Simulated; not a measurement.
# Thickness series of a TaC/AlN/ZrN junction, part 6 of 6

How fast does the current through TaC/AlN/ZrN fall with each added layer? The lower electrode is TaC rock salt(111), the upper one ZrN rock salt(111); the barrier is AlN wurtzite(0001) (whole bilayers). In the first transport cell, after relaxation, the nearest pair of electrode and barrier is C–N at 3.13 Å, at a slant, too long for a bond, at the lower face and N–Al at 1.92 Å, along the normal, at the upper one. A gap without bonds adds to the barrier. All share a net of side 3.149 Å, which strains the lower electrode by -0.6 %, the upper one by -3.2 % and the barrier by +0.6 %, against typed lattice constants near PBE's. The first steps treat the bulk electrodes alone.

PBE DFT, plane waves, PAW files (the session's first sound run).

So far, transmission at the Fermi level (a spin, zone mean): step 5 (the open system: T(E)) 0.00600; step 6 (conductance on a fine mesh, atomic planes in the barrier 4, gap between the …) 0.214; step 7 (conductance, 38 atoms) 0.0110; step 11 (a check of the settings, 38 atoms) 0.00588.

**12. A check of the settings, 34 atoms**

This step: PBE DFT, plane waves, PAW files; ballistic transmission by layer matching between semi-infinite leads; changed: output.transmission.e_range = [-0.02, 0.02], output.transmission.de = 0.01.

System of this step: TaC/AlN/ZrN. The cell holds 34 atoms: 8 C, 7 Ta, 10 N, 2 Al and 7 Zr. Cell: a = 3.149 Å, b = 3.149 Å, c = 57.938 Å, α = 90.0°, β = 90.0°, γ = 120.0°. Regions: left electrode, 15 atoms (8 C and 7 Ta); barrier, 4 atoms (2 N and 2 Al); right electrode, 15 atoms (8 N and 7 Zr). Vacuum lies along c.

This run repeats an earlier one, its twin (the conductance run, 4 atomic planes between the electrodes), with two settings changed (output.transmission.e_range, output.transmission.de; files written aside). The setting was drawn as a possible misstep, on purpose. Where the input is shown as a difference, that is against the step before, not the twin.

input.yaml reads:

```yaml
crystal:
  lattice:
    - [3.149, 0.0, 0.0]
    - [-1.5745, 2.7271139965, 0.0]
    - [0.0, 0.0, 57.9377511664]
  atoms:
    - { symbol: C, position: [0.66666667, 0.33333333, 0.1208193252] }
    - { symbol: Ta, position: [0.0, 0.0, 0.1431981859] }
    - { symbol: C, position: [0.33333333, 0.66666667, 0.1655770465] }
    - { symbol: Ta, position: [0.66666667, 0.33333333, 0.1879559072] }
    - { symbol: C, position: [0.0, 0.0, 0.2103347679] }
    - { symbol: Ta, position: [0.33333333, 0.66666667, 0.2327136285] }
    - { symbol: C, position: [0.66666667, 0.33333333, 0.2550924892] }
    - { symbol: Ta, position: [0.0, 0.0, 0.2774713499] }
    - { symbol: C, position: [0.33333333, 0.66666667, 0.2998502105] }
    - { symbol: Ta, position: [0.66666667, 0.33333333, 0.3222290712] }
    - { symbol: C, position: [0.0, 0.0, 0.3446079319] }
    - { symbol: Ta, position: [0.33333333, 0.66666667, 0.3669867925] }
    - { symbol: C, position: [0.66666667, 0.33333333, 0.3893656532] }
    - { symbol: Ta, position: [0.0, 0.0, 0.4117445139] }
    - { symbol: C, position: [0.33333333, 0.66666667, 0.4289519459] }
    - { symbol: "N", position: [0.66666667, 0.33333333, 0.4729765185] }
    - { symbol: Al, position: [0.0, 0.0, 0.47793621] }
    - { symbol: "N", position: [0.0, 0.0, 0.5124503994] }
    - { symbol: Al, position: [0.66666667, 0.33333333, 0.522069335] }
    - { symbol: "N", position: [0.66666667, 0.33333333, 0.5552173044] }
    - { symbol: Zr, position: [0.0, 0.0, 0.5738542075] }
    - { symbol: "N", position: [0.33333333, 0.66666667, 0.5973408589] }
    - { symbol: Zr, position: [0.66666667, 0.33333333, 0.6208275102] }
    - { symbol: "N", position: [0.0, 0.0, 0.6443141615] }
    - { symbol: Zr, position: [0.33333333, 0.66666667, 0.6678008128] }
    - { symbol: "N", position: [0.66666667, 0.33333333, 0.6912874642] }
    - { symbol: Zr, position: [0.0, 0.0, 0.7147741155] }
    - { symbol: "N", position: [0.33333333, 0.66666667, 0.7382607668] }
    - { symbol: Zr, position: [0.66666667, 0.33333333, 0.7617474182] }
    - { symbol: "N", position: [0.0, 0.0, 0.7852340695] }
    - { symbol: Zr, position: [0.33333333, 0.66666667, 0.8087207208] }
    - { symbol: "N", position: [0.66666667, 0.33333333, 0.8322073721] }
    - { symbol: Zr, position: [0.0, 0.0, 0.8556940235] }
    - { symbol: "N", position: [0.33333333, 0.66666667, 0.8791806748] }
kpoints:
  mp_grid: { grid: [12, 12, 1] }
scf:
  occupations: { method: fermi_dirac, width: 0.1 }
  max_iter: 150
hamiltonian:
  xc: pbe
output:
  transmission:
    kmesh: [30, 30]
    e_range: [-0.02, 0.02]
    de: 0.01
    leads: [[6, 8], [26, 28]]
```

Command:

```console
$ dft run input.yaml --threads 4 --pin off --max-ram 10240MiB --backend cpu --events-out ev --progress --plain --runs-dir out
```

Numbers of over 12 decimals in the logs are rounded to 6 here.

Log:

```text
[...]
Crystal: 34 atoms, lattice volume = 497.551 Å³
Basis set: ecut = 420 eV, 9613 PW (Γ)
Bands: 166, of which v1, the nominal top of the filled ones, is band 132 counted from 1 (131 counted from 0)
Symmetry: 6 space group operations
[...]
k-points: 19 of 144 (time reversal used)
[...]
SCF iter   1: F=—  HF=-105764.345698 eV  |F-HF|=—  |Δ(HF+E_count)|=         —  Δρ=2.04e-2  dr2=5.26e2  ethr=1.77e-3  ⟨swp⟩=7.1  Hψ=14204  notcnv=0  defer=47
[...]
SCF iter  13: F=-105762.788689 eV  HF=-105762.788689 eV  |F-HF|=1.03e-8  |Δ(HF+E_count)|=   8.06e-9  Δρ=1.18e-6  dr2=1.77e-8  ethr=3.80e-11  ⟨swp⟩=12.7  Hψ=9348  notcnv=0
SCF 1 converged in 13 iterations: F = -105762.788689 eV  dr2 = 1.77e-8
[...]
transmission: 422 of 4186 steps passed
transmission: 840 of 4186 steps passed
[...]
transmission: 4186 of 4186 steps passed
SCF converged after 13 iterations
Free energy (F): -105762.788689 eV
[...]
Internal energy: -105762.330120 eV  (E = F + TS)
E sigma→0 (E₀):  -105762.559404 eV
Entropy (-TS):   -0.458569 eV (-13.487 meV/atom)
Fermi energy:    11.070451 eV
[...]
--- Band table (eV; the first three rows and the last of 19) ---
  k-point 0: bands = [... 128 lower, 10.7846, 10.7846, 10.9618, 11.1273, 11.1700, 11.1700, 11.3726, 11.3726, ... 30 higher]
  k-point 1: bands = [... 128 lower, 10.8001, 10.8345, 11.0262, 11.1172, 11.2371, 11.3020, 11.4342, 11.5085, ... 30 higher]
  k-point 2: bands = [... 128 lower, 10.7703, 10.7765, 10.8709, 11.0166, 11.2016, 11.3450, 11.4334, 11.5354, ... 30 higher]
  k-point 18: bands = [... 128 lower, 11.9545, 11.9696, 11.9702, 12.0122, 12.0202, 12.0244, 12.2388, 12.4574, ... 30 higher]
--- Transmission ---
  basis      : 73 plane waves across, 46 finite elements along
  points     : 91, standing for a mesh of 30 x 30
[...]
channels       : 1.260000e0 a spin
[...]
slowest decay  : 0.1114 /Å at (0.3333, 0.3000)
[...]
channels       : 1.253333e0 a spin
[...]
slowest decay  : 0.2129 /Å at (0.3333, 0.3000)
  junction   : crystal 0 to crystal 1, 15.96 to 41.24 Å
    transmission   : 2.167920e-1 a spin
[...]
```

Elapsed: 2.3 min, on 4 threads of Arm Neoverse V1, shared host; peak memory 2.6 GiB; 8.5 min of CPU time.

This number moved little. The transmission at the Fermi level, both spins, is 0.434 against 0.427 in the twin: a change of +2 %, at 0.68 times the CPU time.

The two runs compared:

```
                                           quantity  this run  sound run  difference
transmission at the Fermi level (a spin, zone mean)   0.21679    0.21351     0.00328
                         channels of the upper lead    1.2533     1.2667     -0.0133
```

**13. What came out**

```json
{
  "1/G at 7.32 Å gap": "0.00528 Ω um²",
  "1/G at 17.2 Å gap": "1.33 Ω um²",
  "decay constant β": "0.56 Å⁻¹"
}
```

**Reading.** A fit of ln G against d gives β = 0.56 Å⁻¹, and step by step the slopes are 0.61 and 0.51 Å⁻¹. They differ by more than a fifth, so the fit is an average; how much of this is a real bend and how much error of the runs wasn't traced. At the Fermi level the layers of the barrier in the wide-window run (8 planes) hold from 0.0053 to 0.93 states an eV and atom. The program's largest error estimate on these conductances is 154 %, from the leads' potential steps, in the run that gave 9.3e12 S/m², so that value may be off by a large factor, and what is derived from it shares the doubt. In 3 of these 3 runs a lead's potential steps by more than 25 meV, which the program flags as too much. No spin-orbit coupling, phonons, disorder or image charges enter; the interfaces are ordered, one cell wide and lattice-matched by strain. Semilocal gaps are too small, which can bring a band edge of the barrier nearer to the Fermi level than it is.

[Logs are printed without paths, hosts, clocks, repeated set-up lines and the standing remarks that a program may print on its own settings, such as how far it seeks lower states.]

[Hosts, paths, dates, database ids (printed as entryN), source tags and the programs' standing remarks are cut or masked in the printed files.]
